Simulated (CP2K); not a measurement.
# Core excitations of 2-methoxythiophene

Aim: the absorption lines of gas-phase 2-methoxythiophene (C K edge), atom by atom, and how they depend on functional, basis and the core-level correction.

Main program and level: CP2K 2026.2; linear-response TDDFT with core-valence separation, all-electron GAPW.

### Step 1. The starting structure

Bond lengths: C1–O2 1.420 Å, O2–C3 1.339 Å, C3–C4 1.384 Å, C4–C5 1.426 Å, C5–C6 1.375 Å, C3–S7 1.719 Å, C6–S7 1.708 Å, C1–H8 1.094 Å, C1–H9 1.095 Å, C1–H10 1.095 Å, C4–H11 1.082 Å, C5–H12 1.083 Å, C6–H13 1.081 Å. Angles: C1–O2–C3 116.5°, O2–C1–H8 108.0°, O2–C1–H9 111.0°, O2–C1–H10 111.0°, H8–C1–H9 108.0°, H8–C1–H10 108.0°, H9–C1–H10 110.7°, O2–C3–C4 131.7°, O2–C3–S7 117.8°, C4–C3–S7 110.5°, C3–C4–C5 113.0°, C3–C4–H11 123.7°, C5–C4–H11 123.3°, C4–C5–C6 111.8°.

### Step 2. Relaxing the start structure

The start structure is a rough guess, built from the bonding pattern.

The input, run.inp:

```
&GLOBAL
  PROJECT mol
  RUN_TYPE GEO_OPT
  PRINT_LEVEL LOW
  PREFERRED_DIAG_LIBRARY SCALAPACK
&END GLOBAL
&MOTION
  &GEO_OPT
    OPTIMIZER BFGS
    MAX_ITER 60
    MAX_FORCE 6.0E-4
    MAX_DR 6.0E-3
    RMS_DR 3.0E-3
  &END GEO_OPT
&END MOTION
&FORCE_EVAL
  &DFT
    BASIS_SET_FILE_NAME BASIS_MOLOPT_UZH
    POTENTIAL_FILE_NAME POTENTIAL_UZH
    CHARGE 0
    &MGRID
      CUTOFF 320
      REL_CUTOFF 40
    &END MGRID
    &SCF
      EPS_SCF 1.0E-6
      MAX_SCF 60
    &END SCF
    &XC
      &XC_FUNCTIONAL PBE
      &END XC_FUNCTIONAL
    &END XC
  &END DFT
  &SUBSYS
    &CELL
      ABC 14 14 14
      PERIODIC XYZ
    &END CELL
    &TOPOLOGY
      &CENTER_COORDINATES
      &END CENTER_COORDINATES
    &END TOPOLOGY
    &COORD
      C    -2.353100   -0.039200    0.149000
      O    -1.349400   -1.042300    0.086200
      C    -0.082400   -0.616000    0.005700
      C     0.459500    0.657100   -0.029600
      C     1.883100    0.655000   -0.119700
      C     2.391700   -0.621900   -0.151000
      S     1.159600   -1.801500   -0.072100
      H    -3.325600   -0.536500    0.211000
      H    -2.346600    0.579700   -0.754600
      H    -2.232700    0.581000    1.043700
      H    -0.131800    1.562500    0.007200
      H     2.499300    1.544800   -0.159400
      H     3.428300   -0.922500   -0.216400
    &END COORD
    &KIND C
      BASIS_SET TZV2P-MOLOPT-PBE-GTH-q4
      POTENTIAL GTH-PBE-q4
    &END KIND
    &KIND O
      BASIS_SET TZV2P-MOLOPT-PBE-GTH-q6
      POTENTIAL GTH-PBE-q6
    &END KIND
    &KIND S
      BASIS_SET TZV2P-MOLOPT-PBE-GTH-q6
      POTENTIAL GTH-PBE-q6
    &END KIND
    &KIND H
      BASIS_SET TZV2P-MOLOPT-PBE-GTH-q1
      POTENTIAL GTH-PBE-q1
    &END KIND
  &END SUBSYS
&END FORCE_EVAL
```

Command:

```bash
$ OMP_NUM_THREADS=2 cp2k.psmp -i run.inp -o run.out
```

Numbers of over 12 decimals in the logs are rounded to 6 here.

Output:

```text
 [... set-up and first SCF ...]
    17 DIIS/Diag.  0.15E-05    1.5     0.00000083       -58.1987414322 -5.66E-12
  *** SCF run converged in    17 steps ***
  Electronic density on regular grids:        -38.0000000040       -0.0000000040
  Core density on regular grids:               37.9999999972       -0.0000000028
  Total charge density on r-space grids:       -0.0000000068
  Total charge density g-space grids:          -0.0000000068
  Overlap energy of the core charge distribution:               2.83014e-06
[...]
Total charge density on r-space grids:        0.0000000184
  Total charge density g-space grids:           0.0000000184
  Overlap energy of the core charge distribution:               2.64637e-06
  Self energy of the core charge distribution:               -140.811005
  Core Hamiltonian energy:                                     41.038981
  Hartree energy:                                              58.150983
  Exchange-correlation energy:                                -16.579734
  Total energy:                                               -58.200773
 ENERGY| Total FORCE_EVAL ( QS ) energy [hartree]            -58.200773
```

Wall time 3.6 min (2 threads of Arm Neoverse V2, shared host); peak memory 1.5 GiB; 6.1 min of CPU time.

The optimisation converged. Bond lengths (Å): C1–O2 1.437, O2–C3 1.362, C3–C4 1.380, C3–S7 1.738, C4–C5 1.429, C5–C6 1.372, C6–S7 1.730, C–H 1.085 to 1.101.

### Step 3. C K edge, PBEh(45%), aug-cc-pVDZ

One atom of each bonding pattern is excited: C1 (bonded to O and 3 H), C3 (bonded to C, O and S), C4 (bonded to 2 C and H), C5 (bonded to 2 C and H) and C6 (bonded to C, S and H).

The input, run.inp:

```
&GLOBAL
  PROJECT mol
  RUN_TYPE ENERGY
  PRINT_LEVEL LOW
  PREFERRED_DIAG_LIBRARY SCALAPACK
&END GLOBAL
&FORCE_EVAL
  &DFT
    BASIS_SET_FILE_NAME EMSL_BASIS_SETS
    POTENTIAL_FILE_NAME POTENTIAL
    AUTO_BASIS RI_XAS MEDIUM
    CHARGE 0
    &MGRID
      CUTOFF 300
      REL_CUTOFF 50
      NGRIDS 5
    &END MGRID
    &QS
      METHOD GAPW
    &END QS
    &POISSON
      PERIODIC NONE
      PSOLVER WAVELET
    &END POISSON
    &SCF
      SCF_GUESS ATOMIC
      EPS_SCF 1.0E-07
      MAX_SCF 60
    &END SCF
    &XC
      &XC_FUNCTIONAL
        &HYB_GGA_XC_PBEH
          _BETA 0.45
        &END HYB_GGA_XC_PBEH
      &END XC_FUNCTIONAL
      &HF
        FRACTION 0.45
        &MEMORY
          MAX_MEMORY 4800
        &END MEMORY
      &END HF
    &END XC
    &XAS_TDP
      &DONOR_STATES
        DEFINE_EXCITED BY_INDEX
        ATOM_LIST 1 3 4 5 6
        STATE_TYPES 1s 1s 1s 1s 1s
        N_SEARCH 11
        LOCALIZE
      &END DONOR_STATES
      TAMM_DANCOFF T
      N_EXCITED 30
      GRID C 150 200
      &KERNEL
        RI_REGION 3
        &XC_FUNCTIONAL
          &HYB_GGA_XC_PBEH
            _BETA 0.45
          &END HYB_GGA_XC_PBEH
        &END XC_FUNCTIONAL
        &EXACT_EXCHANGE
          FRACTION 0.45
        &END EXACT_EXCHANGE
      &END KERNEL
    &END XAS_TDP
    &LOCALIZE
    &END LOCALIZE
  &END DFT
  &SUBSYS
    &CELL
      ABC 15 15 15
      PERIODIC NONE
    &END CELL
    &TOPOLOGY
      &CENTER_COORDINATES
      &END CENTER_COORDINATES
    &END TOPOLOGY
    &COORD
      C    -2.354637   -0.036868    0.146241
      O    -1.357791   -1.069175    0.063751
      C    -0.073586   -0.619771   -0.007655
      C     0.439262    0.661016   -0.030378
      C     1.865622    0.653833   -0.109958
      C     2.403067   -0.608000   -0.144388
      S     1.175599   -1.825224   -0.080829
      H    -3.315541   -0.556968    0.209742
      H    -2.329742    0.601271   -0.750730
      H    -2.201160    0.581823    1.043993
      H    -0.166644    1.561677    0.006900
      H     2.469802    1.558265   -0.141598
      H     3.445748   -0.901879   -0.205091
    &END COORD
    &KIND C
      BASIS_SET aug-cc-pVDZ
      POTENTIAL ALL
    &END KIND
    &KIND O
      BASIS_SET aug-cc-pVDZ
      POTENTIAL ALL
    &END KIND
    &KIND S
      BASIS_SET aug-cc-pVDZ
      POTENTIAL ALL
    &END KIND
    &KIND H
      BASIS_SET aug-cc-pVDZ
      POTENTIAL ALL
    &END KIND
  &END SUBSYS
&END FORCE_EVAL
```

Output:

```text
[banner, memory and clock lines left out]
 [... set-up lines ...]
 [... banner ...]
 TOTAL NUMBERS AND MAXIMUM NUMBERS
  Total number of            - Atomic kinds:                                   4
                             - Atoms:                                         13
                             - Shell sets:                                    86
                             - Shells:                                        95
                             - Primitive Cartesian functions:                168
                             - Cartesian basis functions:                    233
                             - Spherical basis functions:                    219
  Maximum angular momentum of the orbital basis functions:                     2
 SCF PARAMETERS         Density guess:                                    ATOMIC
                        max_scf:                                              60
                        max_scf_history:                                       0
                        max_diis:                                              4
                        eps_scf:                                        1.00E-07
                        eps_scf_history:                                0.00E+00
                        eps_diis:                                       1.00E-01
                        eps_eigval:                                     1.00E-05
                        level_shift [a.u.]:                             0.000000
                        Mixing method:                           DIRECT_P_MIXING
                        No outer SCF
 Extrapolation method: initial_guess
 Number of electrons:                                                         60
 Number of occupied orbitals:                                                 30
 Number of molecular orbitals:                                                30
 Number of orbital functions:                                                219
 Number of independent orbital functions:                                    219
 SCF WAVEFUNCTION OPTIMIZATION
  Step     Update method      Time    Convergence         Total energy    Change
     1 P_Mix/Diag. 0.40E+00   22.4     1.41664922      -669.2333324544 -6.69E+02
     2 P_Mix/Diag. 0.40E+00    4.1     0.87311837      -668.1548131488  1.08E+00
     3 P_Mix/Diag. 0.40E+00    4.1     0.53208106      -667.6634859187  4.91E-01
     4 P_Mix/Diag. 0.40E+00    4.0     0.32625388      -667.4270284415  2.36E-01
     5 P_Mix/Diag. 0.40E+00    4.0     0.19940128      -667.3067992826  1.20E-01
     6 P_Mix/Diag. 0.40E+00    4.0     0.12135793      -667.2426962403  6.41E-02
     7 P_Mix/Diag. 0.40E+00    4.0     0.07349245      -667.2072271487  3.55E-02
     8 DIIS/Diag.  0.20E-02    4.1     0.04617405      -667.1870662140  2.02E-02
     9 DIIS/Diag.  0.23E-03    4.1     0.00011447      -667.1585341070  2.85E-02
    10 DIIS/Diag.  0.18E-03    4.0     0.00067246      -667.1585341583 -5.13E-08
    11 DIIS/Diag.  0.10E-03    4.0     0.00028267      -667.1585343167 -1.58E-07
    12 DIIS/Diag.  0.11E-04    3.9     0.00002081      -667.1585343344 -1.78E-08
    13 DIIS/Diag.  0.79E-05    3.9     0.00001137      -667.1585343349 -4.50E-10
    14 DIIS/Diag.  0.52E-05    3.9     0.00000511      -667.1585343350 -9.38E-11
    15 DIIS/Diag.  0.92E-06    4.0     0.00000122      -667.1585343350 -3.37E-11
    16 DIIS/Diag.  0.38E-06    4.0     0.00000040      -667.1585343350 -2.96E-12
    17 DIIS/Diag.  0.43E-06    4.0     0.00000014      -667.1585343350  4.55E-13
    18 DIIS/Diag.  0.66E-07    4.0     0.00000013      -667.1585343350 -6.82E-13
    19 DIIS/Diag.  0.39E-07    4.0     0.00000004      -667.1585343350  5.68E-13
  *** SCF run converged in    19 steps ***
  Electronic density on regular grids:        -41.8914076928       18.1085923072
  Core density on regular grids:               60.0000000000       -0.0000000000
  Hard and soft densities (Lebedev):         -256.0954690230     -237.9868765786
  Total Rho_soft + Rho1_hard - Rho1_soft      -60.0000001372
  Total charge density (r-space):              -0.0000001372
  Total Rho_soft + Rho0_soft (g-space):        -0.0000000402
  Overlap energy of the core charge distribution:               9.51181e-06
  Self energy of the core charge distribution:               -398.880189
  Core Hamiltonian energy:                                   -268.661638
  Hartree energy:                                             129.625067
  Exchange-correlation energy:                                -11.762243
  Hartree-Fock Exchange energy:                               -27.573310
  GAPW| Exc from hard and soft atomic rho1:                   -23.897659
  GAPW| local Eh = 1 center integrals:                        -66.008571
  Total energy:                                              -667.158534
  !===========================================================================!
  !                              XAS TDP                                      !
  !    Starting TDDFPT driven X-rays absorption spectroscopy calculations     !
  !===========================================================================!
  # Create and initialize the XAS_TDP environment
 LOCALIZE| The spread relative to a set of orbitals is computed
 LOCALIZE| Orbitals to be localized: Those with index between          1 and       11
[...]
[... set-up lines ...]
  XAS_TDP| Exact Exchange Kernel: Yes
  EXACT_EXCHANGE| Scale: 0.450
  EXACT_EXCHANGE| Potential : Coulomb
  EXACT_EXCHANGE| EPS_SCREENING: 1.0E-08
  XAS_TDP| Overlap matrix occupation:  1.00
  # Localizing core orbitals for better identification
    Spread Functional     sum_in -w_i ln(|z_in|^2)    sum_in w_i(1-|z_in|^2)
                          sum_in w_i(1-|z_in|^2)/n
    Initial Spread (Berry) :                 1.5984231526        1.5954159040
                                             0.1450378095
    Localization by iterative Jacobi rotation
    Localization  for spin   1 converged in  10000 iterations
    Spread Functional     sum_in -w_i ln(|z_in|^2)    sum_in w_i(1-|z_in|^2)
                          sum_in w_i(1-|z_in|^2)/n
    Total Spread (Berry) :                   1.3526268111        1.3509068862
                                             0.1228097169
  # Diagonalize localized MOs wrt the KS matrix in the subspace of each excited
    atom for better donor state identification.
  # Assign the relevant subset of the   11  lowest energy MOs to excited atoms
                    Associated    Associated        Distance to   MO spread (Ang^2)
  Spin  MO index    atom index     atom kind    MO center (Ang)   -w_i ln(|z_ij|^2)
     1         3             3             C          1.136E-04           2.755E-02
     1         4             1             C          9.849E-05           2.756E-02
     1         5             6             C          3.564E-05           2.756E-02
     1         6             5             C          1.176E-05           2.757E-02
     1         7             4             C          2.889E-05           2.757E-02
  # Integrating the xc kernel on the atomic grids ...
      Excited atom, natoms in RI_REGION:
                 1                    8
                 3                   10
                 4                   11
                 5                    8
                 6                    7
  # Computing the RI 3-center Coulomb integrals ...
  # Computing the RI 3-center Exchange integrals for batch    1(/   3) of 2 atoms of kind: C
  # Start of calculations for donor state of type 1s for atom   4 of kind C
    The following localized MO(s) have been associated with the donor state(s)
    based on the overlap with the components of a minimal STO basis:
                                             Spin   MO index     overlap(sum)
                                                1          7          0.98132
    The next best overlap for spin 1 is 0.00000 for MO with index    1
    Mulliken population analysis retricted to the associated MO(s) yields:
                                                  Spin  MO index     charge
                                                     1         7      0.980
    Calculations done:
    First singlet XAS excitation energy (eV):                282.294981
  # Start of calculations for donor state of type 1s for atom   5 of kind C
    The following localized MO(s) have been associated with the donor state(s)
    based on the overlap with the components of a minimal STO basis:
                                             Spin   MO index     overlap(sum)
                                                1          6          0.98125
    The next best overlap for spin 1 is 0.00000 for MO with index    1
    Mulliken population analysis retricted to the associated MO(s) yields:
                                                  Spin  MO index     charge
                                                     1         6      0.980
    Calculations done:
    First singlet XAS excitation energy (eV):                281.798585
  # Computing the RI 3-center Exchange integrals for batch    2(/   3) of 1 atoms of kind: C
  # Start of calculations for donor state of type 1s for atom   6 of kind C
    The following localized MO(s) have been associated with the donor state(s)
    based on the overlap with the components of a minimal STO basis:
                                             Spin   MO index     overlap(sum)
                                                1          5          0.98274
    The next best overlap for spin 1 is 0.00000 for MO with index    1
    Mulliken population analysis retricted to the associated MO(s) yields:
                                                  Spin  MO index     charge
                                                     1         5      0.982
    Calculations done:
    First singlet XAS excitation energy (eV):                282.039338
  # Computing the RI 3-center Exchange integrals for batch    3(/   3) of 2 atoms of kind: C
  # Start of calculations for donor state of type 1s for atom   1 of kind C
    The following localized MO(s) have been associated with the donor state(s)
    based on the overlap with the components of a minimal STO basis:
                                             Spin   MO index     overlap(sum)
                                                1          4          0.99351
    The next best overlap for spin 1 is 0.00000 for MO with index    1
    Mulliken population analysis retricted to the associated MO(s) yields:
                                                  Spin  MO index     charge
                                                     1         4      0.993
    Calculations done:
    First singlet XAS excitation energy (eV):                284.955494
  # Start of calculations for donor state of type 1s for atom   3 of kind C
    The following localized MO(s) have been associated with the donor state(s)
    based on the overlap with the components of a minimal STO basis:
                                             Spin   MO index     overlap(sum)
                                                1          3          0.98564
    The next best overlap for spin 1 is 0.00000 for MO with index    1
    Mulliken population analysis retricted to the associated MO(s) yields:
                                                  Spin  MO index     charge
                                                     1         3      0.985
    Calculations done:
    First singlet XAS excitation energy (eV):                283.565743
  !===========================================================================!
  !     End of TDDFPT driven X-rays absorption spectroscopy calculations      !
  !===========================================================================!
 ENERGY| Total FORCE_EVAL ( QS ) energy [hartree]           -667.158534
```

The job ended after 2 min (2 threads; peak memory 2.9 GiB).

219 basis functions. The leading line of an atom is its first one with 35 % of the strongest within 2.5 eV of its lowest line over the strength cut. The first lines with a strength over 0.0015, states within 0.01 eV together:

| atom | energy (eV) | states | strength, one atom |
| --- | --- | --- | --- |
| C1 (bonded to O and 3 H) | 284.95 | 1 | 0.0422 |
|  | 286.10 | 2 | 0.0389 |
|  | 286.24 | 1 | 0.0119 |
|  | 287.06 | 1 | 0.0028 |
|  | 287.30 | 1 | 0.0071 |
|  | 287.34 | 1 | 0.0024 |
|  | 287.75 | 1 | 0.0021 |
| C3 (bonded to C, O and S) | 283.57 | 1 | 0.0597 |
|  | 285.65 | 1 | 0.0388 |
|  | 286.83 | 1 | 0.0100 |
|  | 287.00 | 1 | 0.0042 |
|  | 287.42 | 1 | 0.0019 |
|  | 288.15 | 1 | 0.0033 |
|  | 288.70 | 1 | 0.0053 |
| C4 (bonded to 2 C and H) | 282.30 | 1 | 0.0388 |
|  | 283.92 | 1 | 0.0126 |
|  | 284.04 | 1 | 0.0091 |
|  | 285.16 | 1 | 0.0047 |
|  | 285.31 | 1 | 0.0016 |
|  | 285.84 | 1 | 0.0033 |
|  | 285.99 | 1 | 0.0019 |
| C5 (bonded to 2 C and H) | 281.80 | 1 | 0.0487 |
|  | 284.30 | 1 | 0.0098 |
|  | 284.64 | 1 | 0.0078 |
|  | 284.91 | 1 | 0.0057 |
|  | 285.96 | 1 | 0.0018 |
|  | 286.24 | 1 | 0.0019 |
|  | 286.50 | 1 | 0.0018 |
| C6 (bonded to C, S and H) | 282.04 | 1 | 0.0477 |
|  | 284.07 | 1 | 0.0312 |
|  | 284.79 | 1 | 0.0137 |
|  | 285.63 | 1 | 0.0034 |
|  | 286.19 | 1 | 0.0035 |
|  | 286.83 | 1 | 0.0027 |
|  | 287.10 | 1 | 0.0024 |

On this uncorrected scale the thresholds (GW2X ionisation energy less its shift, from the run below) lie at C1 287.6, C3 288.4, C4 285.9, C5 286.1 and C6 286.6 eV; lines above them are discretised continuum.

Broadened with Gaussians of full width 0.5 eV, alike atoms added (oscillator strength per eV; rows of zeros left out):

| E (eV) | sum | C1 | C3 | C4 |
| --- | --- | --- | --- | --- |
| 281.25 | 0.003 | 0.000 | 0.000 | 0.000 |
| 281.50 | 0.038 | 0.000 | 0.000 | 0.000 |
| 281.75 | 0.127 | 0.000 | 0.000 | 0.003 |
| 282.00 | 0.174 | 0.000 | 0.000 | 0.028 |
| 282.25 | 0.135 | 0.000 | 0.000 | 0.071 |
| 282.50 | 0.055 | 0.000 | 0.000 | 0.046 |
| 282.75 | 0.008 | 0.000 | 0.000 | 0.007 |
| 283.00 | 0.004 | 0.000 | 0.003 | 0.000 |
| 283.25 | 0.037 | 0.000 | 0.037 | 0.000 |
| 283.50 | 0.113 | 0.000 | 0.107 | 0.004 |
| 283.75 | 0.121 | 0.000 | 0.077 | 0.024 |
| 284.00 | 0.115 | 0.000 | 0.014 | 0.039 |
| 284.25 | 0.081 | 0.000 | 0.001 | 0.018 |
| 284.50 | 0.055 | 0.008 | 0.000 | 0.004 |
| 284.75 | 0.103 | 0.050 | 0.000 | 0.004 |
| 285.00 | 0.119 | 0.078 | 0.001 | 0.010 |
| 285.25 | 0.066 | 0.031 | 0.012 | 0.012 |
| 285.50 | 0.078 | 0.005 | 0.056 | 0.007 |
| 285.75 | 0.107 | 0.020 | 0.066 | 0.008 |
| 286.00 | 0.120 | 0.077 | 0.019 | 0.009 |
| 286.25 | 0.106 | 0.079 | 0.002 | 0.008 |
| 286.50 | 0.053 | 0.023 | 0.006 | 0.010 |
| 286.75 | 0.055 | 0.004 | 0.021 | 0.012 |
| 287.00 | 0.070 | 0.011 | 0.022 | 0.013 |
| 287.25 | 0.062 | 0.021 | 0.009 | 0.008 |
| 287.50 | 0.051 | 0.017 | 0.005 | 0.009 |
| 287.75 | 0.054 | 0.015 | 0.003 | 0.013 |
| 288.00 | 0.065 | 0.022 | 0.006 | 0.015 |
| 288.25 | 0.072 | 0.035 | 0.009 | 0.012 |
| 288.50 | 0.089 | 0.054 | 0.010 | 0.010 |
| 288.75 | 0.080 | 0.041 | 0.013 | 0.007 |
| 289.00 | 0.045 | 0.015 | 0.010 | 0.002 |
| 289.25 | 0.023 | 0.005 | 0.008 | 0.001 |

(Continued in part 2 of 2.)

[Banner, clock and machine lines of the logs are left out without a mark of their own.]

[Logs are printed without paths, hosts, clocks, repeated set-up lines and the standing remarks that a program may print on its own settings, such as how far it seeks lower states.]

[Hosts, paths, dates, database ids (printed as entryN), source tags and the programs' standing remarks are cut or masked in the printed files.]
